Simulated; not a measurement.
Records of electronic-structure calculations.

## LuCr3, from a guessed structure to a relaxed one

The structure is cubic, space group Pm-3m (No. 221). Conventional cell: a = 3.942 Å, b = 3.942 Å, c = 3.942 Å, α = 90.00°, β = 90.00°, γ = 90.00°. Lu has 12 Cr at 2.79 Å nearest. Nearest to Cr lie 8 Cr at 2.79 Å and 4 Lu at 2.79 Å. Farther neighbours are not listed.

```xyz
4
Lattice="3.9422 0.0000 0.0000 0.0000 3.9422 0.0000 0.0000 0.0000 3.9422" Properties=species:S:1:pos:R:3 pbc="T T T"
Lu    0.0000    0.0000    0.0000
Cr    1.9711    1.9711    0.0000
Cr    1.9711    0.0000    1.9711
Cr    0.0000    1.9711    1.9711
```

```yaml
method: DFT, PBEsol, plane-wave PAW, files of the set soft_1, scalar-relativistic, ferromagnetic start, cell and ions relaxed at zero pressure; PAW set soft_1
program: unnamed code
settings: cutoff 420 eV, 7×7×7 k-mesh, Fermi-Dirac occupations, smearing width 0.05 eV, collinear spin, PAW set soft 1, starting moments 0 3 3 3 μB
cost: 1 run, 11 s in all on 4 threads of Arm Neoverse V1, shared host (the runs of this entry)
notes: In doubt: warnings of the run leave room for a lower electronic state, so energies may not be the lowest and differences between runs may mislead. The run is spin-polarised, with a total moment of 6.74 μB a cell (absolute 6.75). The program’s warnings: other magnetic order. Spin-orbit coupling is left out, which can matter for elements this heavy. The program estimates, without running it, that another magnetic order lies lower than the one relaxed here.
space_group_relaxed: Pm-3m
conventional_cell: a = 3.942, b = 3.942, c = 3.942 Å; α = 90.0°, β = 90.0°, γ = 90.0°
volume_per_atom: 15.32 Å³ (guess 15.11)
total_moment: 6.74 μB in the cell of 4 atoms
```

LuCr3 relaxes to Pm-3m with a = 3.942, b = 3.942 and c = 3.942 Å. The guessed volume was near the relaxed one.

[Logs are printed without paths, hosts, clocks, repeated set-up lines and the standing remarks that a program may print on its own settings, such as how far it seeks lower states.]

[Hosts, paths, dates, database ids (printed as entryN), source tags and the programs' standing remarks are cut or masked in the printed files.]
